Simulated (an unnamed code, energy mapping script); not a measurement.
**CrN in a distorted zinc-blende structure: energy mapping under PBE+U (3.85 eV) (strain along z +6 %)**

How strongly do the moments of CrN in a distorted zinc-blende structure couple under PBE+U (3.85 eV)? The plan is to run several orders and fit a Heisenberg model.

Program: the unnamed code. Level of theory: PBE with U = 3.85 eV on Cr d, ortho-atomic projectors; plane waves, U on orthogonalised atomic orbitals unless named otherwise, collinear spin, no spin–orbit coupling. Results are calculated unless marked as measured.

## 1. Starting point

The structure is tetragonal, space group I-4m2 (No. 119). Conventional cell: a = 3.247 Å, b = 3.247 Å, c = 4.867 Å, α = 90.00°, β = 90.00°, γ = 90.00°. Nearest to Cr lie 4 N at 2.03 Å. Nearest to N lie 4 Cr at 2.03 Å. zincblende prototype, lattice guessed from radii. Farther neighbours and most contacts between anions are not listed.

This cell was built for the study (zincblende prototype, lattice guessed from radii), not taken from an experiment; the compound need not form in this structure.

The parent cell was relaxed beforehand in the unnamed code under PBE with U = 4.02 eV on Cr d, ortho-atomic projectors, from parallel moments.

This cell differs from the relaxed one by: strain along z +6 %. Atoms follow the cell and are not relaxed.

A Hubbard U penalises fractional filling of the shell. It raises the cost of virtual hops to the neighbours, so couplings that rest on such hops usually weaken.

## 2. A run to fix the orbital filling

A corrected shell can settle in several orbital fillings. One parallel run, with an occupation width a fifth wider than the orders use, therefore is to supply the occupation matrices. All orders start from them.

Contents of input.yaml:

```yaml
crystal:
  lattice:
    - [0.0, 2.295917389, 2.4336724323]
    - [2.295917389, 0.0, 2.4336724323]
    - [2.295917389, 2.295917389, 0.0]
  atoms:
    - { symbol: Cr, position: [0.0, 0.0, 0.0], spin: 3.0 }
    - { symbol: "N", position: [0.25, 0.25, 0.25] }
magnetization:
  spin_polarized: true
kpoints:
  mp_grid: { grid: [13, 13, 13] }
hamiltonian:
  xc: pbe
  hubbard:
    sites: [{ species: Cr, l: d, u_eff: 3.85 }]
    projectors: ortho-atomic
scf:
  occupations: { method: fermi_dirac, width: 0.036 }
output:
  eigenvalues: true
```

Run with:

```
dft run input.yaml --threads 4 --pin off --max-ram 8192MiB --backend cpu --events-out ev --progress --plain --runs-dir out
```

Numbers of over 12 decimals in the logs are rounded to 6 here.

Log:

```text
Engine: dft, aarch64-unknown-linux-gnu
Pseudopotentials: kind: paw
Pseudopotential: Cr, paw, valence charge 14, recommended cutoff 420 eV (normal), Cr.paw
Pseudopotential: N, paw, valence charge 5, recommended cutoff 420 eV (normal), N.paw
Functional definition: PBE
  parameter kappa = 0.804
  parameter beta = 0.066725
  exchange = pbe_x(kappa = kappa, mu = beta*pi^2/3)
  correlation = pbe_c(beta = beta)
Crystal: 2 atoms, lattice volume = 25.657 Å³
Basis set: ecut = 420 eV, 517 PW (Γ)
Bands: 15, of which v1, the nominal top of the filled ones, is band 10 counted from 1 (9 counted from 0)
Symmetry: 8 space group operations
Space group: I-4m2 (ITA 119), of the structure as read, at distance tolerance 2.9e-5 Å
Magnetic group: BNS 119.315 (UNI 975), of the structure as read, at distance tolerance 2.9e-5 Å
k-points: 196 of 2197 (time reversal used)
Non-local potential: Cr, projectors of the file, l = 0: 3, l = 1: 2, l = 2: 3, l = 3: 1
Non-local potential: N, projectors of the file, l = 0: 2, l = 1: 2, l = 2: 1
PAW form: soft (Blöchl's): semilocal exchange-correlation on the pseudo side does not see the compensation charge
PAW one-centre angular grid: Cr, 590 points (default); XC on 64 Gauss nodes
PAW one-centre angular grid: N, 110 points (default); XC on 64 Gauss nodes
Initial density: superposition of atomic densities (chi_scale 0.1, normalization cell, long waves kept (reshape's long-wave potential 0.00 eV rms))
Starting moments: Σ|m| = 3 μB on 1 of 2 sites
Initial wavefunctions: pseudopotential atomic-orbital guess
Functional: x = pbe(κ = 0.804, μ = 0.219515), c = pbe(β = 0.066725)
SCF iter   1: F=—  HF=-3759.775779 eV  |F-HF|=—  |Δ(HF+E_count)|=         —  Δρ=7.29e-2 (↑6.89e-2 ↓7.29e-2)  dr2=5.13e0  dr2_m=2.40e-1  M=3.000 μB ∫|m|=3.414 μB  β_m=1.00  ethr=3.10e-3  ⟨swp⟩=3.4  Hψ=25667  notcnv=0
preconditioner: auto → Kerker (q_TF=auto, 2.595 Å⁻¹)  [metal: Δε(μ)=0.007 eV  Ē_g=10.827 eV  σ=0.036 eV  W_gap=0.05  n_scr=10 (ndim 8)  ℏωp=24.3 eV  f_vac=0.000  D(μ)=1.08/eV (n_scr^D=14)]
spin=Collinear: Kerker preconditioning applied to the charge; magnetization (m = ρ↑ − ρ↓) channel mixes plain (no charge-response kernel on spin).
SCF iter   2: F=—  HF=-3759.517083 eV  |F-HF|=—  |Δ(HF+E_count)|=   2.59e-1  Δρ=3.77e-2 (↑2.01e-2 ↓3.77e-2)  dr2=5.68e-1  dr2_m=1.03e-1  M=3.000 μB ∫|m|=3.773 μB  β_m=1.00  ethr=3.10e-3  ⟨swp⟩=2.2  Hψ=13146  notcnv=0  defer=317
SCF iter   3: F=—  HF=-3759.478914 eV  |F-HF|=—  |Δ(HF+E_count)|=   3.82e-2  Δρ=1.86e-2 (↑1.86e-2 ↓1.52e-2)  dr2=1.14e-1  dr2_m=2.10e-2  M=3.000 μB ∫|m|=3.943 μB  β_m=1.00  ethr=2.99e-3  ⟨swp⟩=2.0  Hψ=8915  notcnv=0  defer=323
[...]
SCF iter  10: F=—  HF=-3759.593643 eV  |F-HF|=—  |Δ(HF+E_count)|=   4.57e-3  Δρ=6.57e-4 (↑6.57e-4 ↓2.16e-4)  dr2=4.57e-5  dr2_m=4.27e-5  M=3.000 μB ∫|m|=4.084 μB  β_m=0.82  ethr=1.52e-7  ⟨swp⟩=2.0  Hψ=9745  notcnv=0  defer=327
SCF iter  11: F=—  HF=-3759.593681 eV  |F-HF|=—  |Δ(HF+E_count)|=   3.79e-5  Δρ=3.03e-4 (↑3.03e-4 ↓2.21e-4)  dr2=4.73e-5  dr2_m=3.46e-6  M=3.000 μB ∫|m|=4.084 μB  β_m=0.79  ethr=1.52e-7  ⟨swp⟩=2.0  Hψ=8900  notcnv=0  defer=327
SCF iter  12: F=—  HF=-3759.593683 eV  |F-HF|=—  |Δ(HF+E_count)|=   2.26e-6  Δρ=6.64e-5 (↑6.64e-5 ↓2.33e-5)  dr2=5.12e-7  dr2_m=3.08e-7  M=3.000 μB ∫|m|=4.086 μB  β_m=0.89  ethr=1.52e-7  ⟨swp⟩=2.3  Hψ=8703  notcnv=0  defer=327
SCF iter  13: F=—  HF=-3759.593685 eV  |F-HF|=—  |Δ(HF+E_count)|=   1.92e-6  Δρ=5.03e-5 (↑5.03e-5 ↓6.28e-6)  dr2=5.20e-7  dr2_m=1.64e-7  M=3.000 μB ∫|m|=4.086 μB  β_m=0.95  ethr=2.70e-9  ⟨swp⟩=2.0  Hψ=9163  notcnv=0  defer=327
SCF iter  14: F=-3759.593685 eV  HF=-3759.593685 eV  |F-HF|=1.10e-9  |Δ(HF+E_count)|=   9.56e-8  Δρ=5.68e-6 (↑5.68e-6 ↓1.74e-6)  dr2=6.20e-9  dr2_m=2.79e-9  M=3.000 μB ∫|m|=4.085 μB  ethr=5.26e-10  ⟨swp⟩=3.4  Hψ=20254  notcnv=0
SCF 1 converged in 14 iterations: F = -3759.593685 eV  dr2 = 6.20e-9
[...]
SCF converged after 14 iterations
Magnetization: 3.0000 μB (11.0000 up, 8.0000 down)
Absolute magnetization: 4.0855 μB (∫|ρ↑−ρ↓|, with the PAW one-centre terms)
Spin contamination: 0.2948 ħ² per cell (⟨S²⟩ above its minimum at these occupations)
Per-site moments (μB) at R_I (Å): [(2.797414, 0.836908), (-0.504390, 0.836908)]
Free energy (F): -3759.593685 eV
Harris-Foulkes:  -3759.593685 eV  (|F-HF|=1.10e-9)
Internal energy: -3759.590690 eV  (E = F + TS)
E sigma→0 (E₀):  -3759.592187 eV
Entropy (-TS):   -0.002995 eV (-1.498 meV/atom)
Fermi energy:    10.691459 eV
--- Per-component energies (eV) ---
  E_band       = -256.473462
  E_kinetic    = 467.014044
  E_local      = -1873.082214  (includes V_loc(G=0)·N_el)
  E_nonlocal   = 128.347712
  E_hartree    = 768.715095
  E_xc         = -196.999495
  E_vxc        = -250.734839  (∫ρ·V_xc dr)
  E_hubbard    = 2.254574  (on-site DFT+U / exact-exchange correction)
  E_vhub       = -4.302369  (the Hubbard potential's part of the band-sum identity)
  E_paw        = -1324.447634  (= ΣΔE_a)
  E_vpaw       = -261.146787  (= ΣTr[D̂ρ^β])
  E_aug_tail   = 0.000480  (compensation charges beyond the density's cutoff)
  E_ewald      = -1731.393254
  E_smearing   = -0.002995  (= −TS)
  E_closure    = -0.000000  (closes the sum)
  Σ components = -3759.593685   (vs F -3759.593685, Δ=0.00e0)
--- Band table (eV; the first three rows and the last of 392) ---
  k-point 0 ↑: bands = [... 6 lower, 5.8015, 5.8015, 7.4926, 7.7610, 12.4490, 13.4890, 13.8415, 13.8415, ... 1 higher]
  k-point 1 ↑: bands = [... 6 lower, 5.7509, 5.8340, 7.4918, 7.7490, 12.5367, 13.4448, 13.7790, 13.7987, ... 1 higher]
  k-point 2 ↑: bands = [... 6 lower, 5.7116, 5.9159, 7.5116, 7.7337, 12.3665, 13.3970, 13.5988, 13.9827, ... 1 higher]
  k-point 195 ↓: bands = [... 6 lower, 7.7209, 7.8168, 12.1169, 14.2568, 14.6710, 14.9272, 15.1512, 19.0288, ... 1 higher]
Occupation matrices written to <dir>
```

It took 6.5 s on 4 threads of Arm Neoverse V1, shared host; peak memory 0.47 GiB; 24 s of CPU time.

Reading the cycles: dr2 is the Hartree energy of the density residual (eV), the measure of convergence; HF is the Harris–Foulkes estimate of the energy, which meets the free energy F at convergence.

This step gave:

```yaml
final_state: ferromagnetic
electrons_in_the_corrected_shells: 4.577 e
largest_moment: 2.797 μB
```

## 3. Parallel start in cell A (4 atoms)

Each cell gets its own parallel run on the same mesh, so that most of the mesh error cancels in the differences.

Contents of input.yaml:

```yaml
crystal:
  lattice:
    - [0.0, -2.295917389, -2.4336724323]
    - [-2.295917389, 0.0, -2.4336724323]
    - [2.295917389, 2.295917389, -4.8673448647]
  atoms:
    - { symbol: Cr, position: [0.5, 0.5, 0.5], spin: 3.0 }
    - { symbol: Cr, position: [0.0, 0.0, 0.0], spin: 3.0 }
    - { symbol: "N", position: [0.125, 0.125, 0.625] }
    - { symbol: "N", position: [0.625, 0.625, 0.125] }
magnetization:
  spin_polarized: true
kpoints:
  mp_grid: { grid: [13, 13, 13] }
hamiltonian:
  xc: pbe
  hubbard:
    sites:
      - { species: Cr, l: d, u_eff: 3.85 }
      - { site: 0, l: d, u_eff: 3.85, starting_ns: [{ spin: up, occupation_matrix: cr1_major }, { spin: down, occupation_matrix: cr1_minor }] }
      - { site: 1, l: d, u_eff: 3.85, starting_ns: [{ spin: up, occupation_matrix: cr1_major }, { spin: down, occupation_matrix: cr1_minor }] }
    projectors: ortho-atomic
    occupation_matrices:
      cr1_major:
        matrix:
          - [0.939, 0.0, 0.0, 0.0, 0.0]
          - [0.0, 0.699, 0.0, 0.0, 0.0]
          - [0.0, 0.0, 0.699, 0.0, 0.0]
          - [0.0, 0.0, 0.0, 0.943, 0.0]
          - [0.0, 0.0, 0.0, 0.0, 0.772]
      cr1_minor:
        matrix:
          - [0.063, 0.0, 0.0, 0.0, 0.0]
          - [0.0, 0.139, 0.0, 0.0, 0.0]
          - [0.0, 0.0, 0.139, 0.0, 0.0]
          - [0.0, 0.0, 0.0, 0.06, 0.0]
          - [0.0, 0.0, 0.0, 0.0, 0.124]
scf:
  occupations: { method: fermi_dirac, width: 0.03 }
output:
  eigenvalues: true
```

Log:

```text
[...]
Crystal: 4 atoms, lattice volume = 51.314 Å³
Basis set: ecut = 420 eV, 1017 PW (Γ)
Bands: 27, of which v1, the nominal top of the filled ones, is band 19 counted from 1 (18 counted from 0)
Symmetry: 4 space group operations
[...]
k-points: 595 of 2197 (time reversal used)
[...]
Starting moments: Σ|m| = 6 μB on 2 of 4 sites
[...]
SCF iter   1: F=—  HF=-7520.157048 eV  |F-HF|=—  |Δ(HF+E_count)|=         —  Δρ=7.69e-2 (↑7.69e-2 ↓7.57e-2)  dr2=1.18e1  dr2_m=5.32e-1  M=6.000 μB ∫|m|=6.772 μB  β_m=1.00  ethr=3.10e-3  ⟨swp⟩=3.6  Hψ=108902  notcnv=0
[...]
SCF iter  11: F=-7519.186197 eV  HF=-7519.186197 eV  |F-HF|=2.03e-8  |Δ(HF+E_count)|=   7.41e-8  Δρ=5.22e-6 (↑5.22e-6 ↓2.91e-6)  dr2=8.25e-9  dr2_m=3.93e-9  M=6.000 μB ∫|m|=8.170 μB  ethr=2.63e-10  ⟨swp⟩=4.2  Hψ=92007  notcnv=0
the search or the solves at the SCF's close seem to have found levels that the self-consistency loop had missed (the run counts 5). By its estimate they hold under 1e-12 electrons; where the run keeps them, the occupations were computed again with them
SCF 1 converged in 11 iterations: F = -7519.186197 eV  dr2 = 8.25e-9
[...]
SCF converged after 11 iterations
Magnetization: 6.0000 μB (22.0000 up, 16.0000 down)
Absolute magnetization: 8.1704 μB (∫|ρ↑−ρ↓|, with the PAW one-centre terms)
[...]
Per-site moments (μB) at R_I (Å): [(2.797703, 0.836908), (2.797703, 0.836908), (-0.504694, 0.836908), (-0.504694, 0.836908)]
Free energy (F): -7519.186197 eV
[...]
Internal energy: -7519.181774 eV  (E = F + TS)
E sigma→0 (E₀):  -7519.183985 eV
Entropy (-TS):   -0.004423 eV (-1.106 meV/atom)
Fermi energy:    10.693119 eV
[...]
--- Specified on-site occupations, and those of the state reported ---
  electrons in the specified blocks: 9.1540 specified, 9.1550 found
  site 0 (l=d) ↑: largest change of an orbital's occupation 0.0008; electrons 4.0520 specified, 4.0527 found; spectral distance 0.0010
[...]
site 0 (l=d) ↓: largest change of an orbital's occupation 0.0005; electrons 0.5250 specified, 0.5248 found; spectral distance 0.0008
[...]
--- Band table (eV; the first three rows and the last of 1190) ---
  k-point 0 ↑: bands = [... 15 lower, 6.0490, 7.4934, 7.7624, 8.2076, 8.2161, 9.5087, 12.2540, 12.4428, ... 4 higher]
  k-point 1 ↑: bands = [... 15 lower, 6.0508, 7.4928, 7.7591, 8.1838, 8.1964, 9.5765, 12.2850, 12.4706, ... 4 higher]
  k-point 2 ↑: bands = [... 15 lower, 6.0553, 7.4926, 7.7504, 8.1165, 8.1413, 9.7703, 12.3723, 12.5368, ... 4 higher]
  k-point 594 ↓: bands = [... 15 lower, 7.6937, 12.7162, 12.9380, 13.9539, 13.9606, 14.6551, 14.6856, 15.2714, ... 4 higher]
Occupation matrices written to <dir>
```

It took 66 s on 4 threads; peak memory 1.8 GiB; 4.2 min of CPU time.

Spin moment in the sphere by atom:

```tsv
atom	spin moment in the sphere (μB)
Cr1	2.80
Cr2	2.80
N3	-0.50
N4	-0.50
```

The run ends ferromagnetic.

## 4. Run 2 (compensated +−; cell A, 4 atoms)

This order reverses 2 of the 4 neighbours at 3.25 Å, 4 of the 8 neighbours at 3.35 Å and 4 of the 4 neighbours at 4.59 Å, counted for an average magnetic atom.

input.yaml, as its differences from that of step 3:

```diff
@@ -7,3 +7,3 @@
     - { symbol: Cr, position: [0.5, 0.5, 0.5], spin: 3.0 }
-    - { symbol: Cr, position: [0.0, 0.0, 0.0], spin: 3.0 }
+    - { symbol: Cr, position: [0.0, 0.0, 0.0], spin: -3.0 }
     - { symbol: "N", position: [0.125, 0.125, 0.625] }
@@ -20,3 +20,3 @@
       - { site: 0, l: d, u_eff: 3.85, starting_ns: [{ spin: up, occupation_matrix: cr1_major }, { spin: down, occupation_matrix: cr1_minor }] }
-      - { site: 1, l: d, u_eff: 3.85, starting_ns: [{ spin: up, occupation_matrix: cr1_major }, { spin: down, occupation_matrix: cr1_minor }] }
+      - { site: 1, l: d, u_eff: 3.85, starting_ns: [{ spin: up, occupation_matrix: cr1_minor }, { spin: down, occupation_matrix: cr1_major }] }
     projectors: ortho-atomic
```

Log:

```text
[...]
Crystal: 4 atoms, lattice volume = 51.314 Å³
Basis set: ecut = 420 eV, 1017 PW (Γ)
Bands: 27, of which v1, the nominal top of the filled ones, is band 19 counted from 1 (18 counted from 0)
Symmetry: 2 space group operations
[...]
k-points: 595 of 2197 (time reversal used)
[...]
Starting moments: Σ|m| = 6 μB on 2 of 4 sites
Starting magnetic order: antiferromagnet; a translation exchanges its spin sublattices: spin-degenerate at every k-point
[...]
SCF iter   1: F=—  HF=-7519.680704 eV  |F-HF|=—  |Δ(HF+E_count)|=         —  Δρ=8.07e-2 (↑8.07e-2 ↓8.07e-2)  dr2=1.26e1  dr2_m=6.73e-1  M=0.000 μB ∫|m|=6.246 μB  β_m=0.30  ethr=3.10e-3  ⟨swp⟩=3.4  Hψ=55051  notcnv=0
[...]
SCF iter  14: F=-7518.533338 eV  HF=-7518.533338 eV  |F-HF|=4.71e-9  |Δ(HF+E_count)|=   1.45e-7  Δρ=3.48e-6 (↑3.48e-6 ↓3.48e-6)  dr2=8.07e-9  dr2_m=2.36e-9  M=0.000 μB ∫|m|=7.204 μB  ethr=2.63e-10  ⟨swp⟩=6.0  Hψ=56442  notcnv=0
SCF 1 converged in 14 iterations: F = -7518.533338 eV  dr2 = 8.07e-9
[...]
SCF converged after 14 iterations
Magnetization: 0.0000 μB (19.0000 up, 19.0000 down)
Absolute magnetization: 7.2049 μB (∫|ρ↑−ρ↓|, with the PAW one-centre terms)
[...]
Per-site moments (μB) at R_I (Å): [(2.607800, 0.836908), (-2.607800, 0.836908), (-0.320467, 0.836908), (0.320467, 0.836908)]
Free energy (F): -7518.533338 eV
[...]
Internal energy: -7518.527216 eV  (E = F + TS)
E sigma→0 (E₀):  -7518.530277 eV
Entropy (-TS):   -0.006122 eV (-1.530 meV/atom)
Fermi energy:    10.448012 eV
[...]
--- Specified on-site occupations, and those of the state reported ---
  electrons in the specified blocks: 9.1540 specified, 9.1459 found
[...]
--- Band table (eV; the first three rows and the last of 1190) ---
  k-point 0 ↑: bands = [... 15 lower, 6.7751, 8.1468, 8.3079, 11.1514, 12.5983, 12.7471, 12.8052, 14.2314, ... 4 higher]
  k-point 1 ↑: bands = [... 15 lower, 6.7821, 8.1359, 8.2947, 11.1715, 12.5966, 12.7457, 12.8669, 14.2478, ... 4 higher]
  k-point 2 ↑: bands = [... 15 lower, 6.8022, 8.1050, 8.2575, 11.2324, 12.5827, 12.7419, 13.0515, 14.2928, ... 4 higher]
  k-point 594 ↓: bands = [... 15 lower, 7.5979, 8.3362, 8.6740, 9.4184, 10.1260, 11.2998, 13.1186, 13.9383, ... 4 higher]
Occupation matrices written to <dir>
```

Elapsed: 36 s, on 4 threads; peak memory 1.6 GiB.

Spin moment in the sphere by atom:

```tsv
atom	spin moment in the sphere (μB)
Cr1	2.61
Cr2	-2.61
N3	-0.32
N4	0.32
```

The run ends antiferromagnetic, 326.85 meV a magnetic atom above the parallel order of its cell, a difference that unlike orbital or electronic states can set, not exchange alone (energies taken at zero occupation width, not the printed F).

## 5. Run 3 (parallel; cell B, 4 atoms)

A new cell needs its own zero of energy.

This run holds the same structure in another cell (c 5.851 → 4.592 Å, α 70.4 → 90.0°, β 70.4 → 90.0°, γ 58.1 → 86.7°).

Contents of input.yaml:

```yaml
crystal:
  lattice:
    - [0.0, -2.295917389, -2.4336724323]
    - [0.0, 2.295917389, -2.4336724323]
    - [4.591834778, 0.0, 0.0]
  atoms:
    - { symbol: Cr, position: [0.5, 0.5, 0.5], spin: 3.0 }
    - { symbol: Cr, position: [0.0, 0.0, 0.0], spin: 3.0 }
    - { symbol: "N", position: [0.0, 0.5, 0.75] }
    - { symbol: "N", position: [0.5, 0.0, 0.25] }
magnetization:
  spin_polarized: true
kpoints:
  mp_grid: { grid: [11, 11, 8] }
hamiltonian:
  xc: pbe
  hubbard:
    sites:
      - { species: Cr, l: d, u_eff: 3.85 }
      - { site: 0, l: d, u_eff: 3.85, starting_ns: [{ spin: up, occupation_matrix: cr1_major }, { spin: down, occupation_matrix: cr1_minor }] }
      - { site: 1, l: d, u_eff: 3.85, starting_ns: [{ spin: up, occupation_matrix: cr1_major }, { spin: down, occupation_matrix: cr1_minor }] }
    projectors: ortho-atomic
    occupation_matrices:
      cr1_major:
        matrix:
          - [0.939, 0.0, 0.0, 0.0, 0.0]
          - [0.0, 0.699, 0.0, 0.0, 0.0]
          - [0.0, 0.0, 0.699, 0.0, 0.0]
          - [0.0, 0.0, 0.0, 0.943, 0.0]
          - [0.0, 0.0, 0.0, 0.0, 0.772]
      cr1_minor:
        matrix:
          - [0.063, 0.0, 0.0, 0.0, 0.0]
          - [0.0, 0.139, 0.0, 0.0, 0.0]
          - [0.0, 0.0, 0.139, 0.0, 0.0]
          - [0.0, 0.0, 0.0, 0.06, 0.0]
          - [0.0, 0.0, 0.0, 0.0, 0.124]
scf:
  occupations: { method: fermi_dirac, width: 0.03 }
output:
  eigenvalues: true
```

Log:

```text
[...]
Crystal: 4 atoms, lattice volume = 51.314 Å³
Basis set: ecut = 420 eV, 1009 PW (Γ)
Bands: 27, of which v1, the nominal top of the filled ones, is band 19 counted from 1 (18 counted from 0)
Symmetry: 8 space group operations
[...]
k-points: 180 of 968 (time reversal used)
[...]
Starting moments: Σ|m| = 6 μB on 2 of 4 sites
[...]
k-point 1 ↑: bands = [... 15 lower, 7.2194, 7.5095, 7.7412, 7.9559, 8.0698, 10.3284, 10.3536, 10.8056, ... 4 higher]
  k-point 2 ↑: bands = [... 15 lower, 6.9331, 7.5303, 7.6989, 7.7000, 8.0006, 10.7999, 11.0397, 11.2849, ... 4 higher]
  k-point 179 ↓: bands = [... 15 lower, 7.5577, 12.3912, 12.3912, 13.7149, 13.7149, 14.7875, 14.7875, 15.0478, ... 4 higher]
Occupation matrices written to <dir>
[key lines of the parts left out:]
SCF converged after 11 iterations
Magnetization: 6.0000 μB (22.0000 up, 16.0000 down)
Free energy (F): -7519.186920 eV
Fermi energy:    10.700491 eV
```

Wall time 18 s (4 threads); peak memory 0.76 GiB.

The run ends ferromagnetic. For each magnetic atom its energy differs from the parallel run of the first cell by -0.40 meV, an error that one common reference would have brought in.

(Continued in part 2 of 3.)

[Logs and program files are shortened in this print: banners, set-up blocks, solver, clock and traceback lines can be left out without a mark of their own.]

[Logs are printed without paths, hosts, clocks, repeated set-up lines and the standing remarks that a program may print on its own settings, such as how far it seeks lower states.]

[Hosts, paths, dates, database ids (printed as entryN), source tags and the programs' standing remarks are cut or masked in the printed files.]

[Where a cell is said to come from a database of computed structures, the database is the Materials Project.]
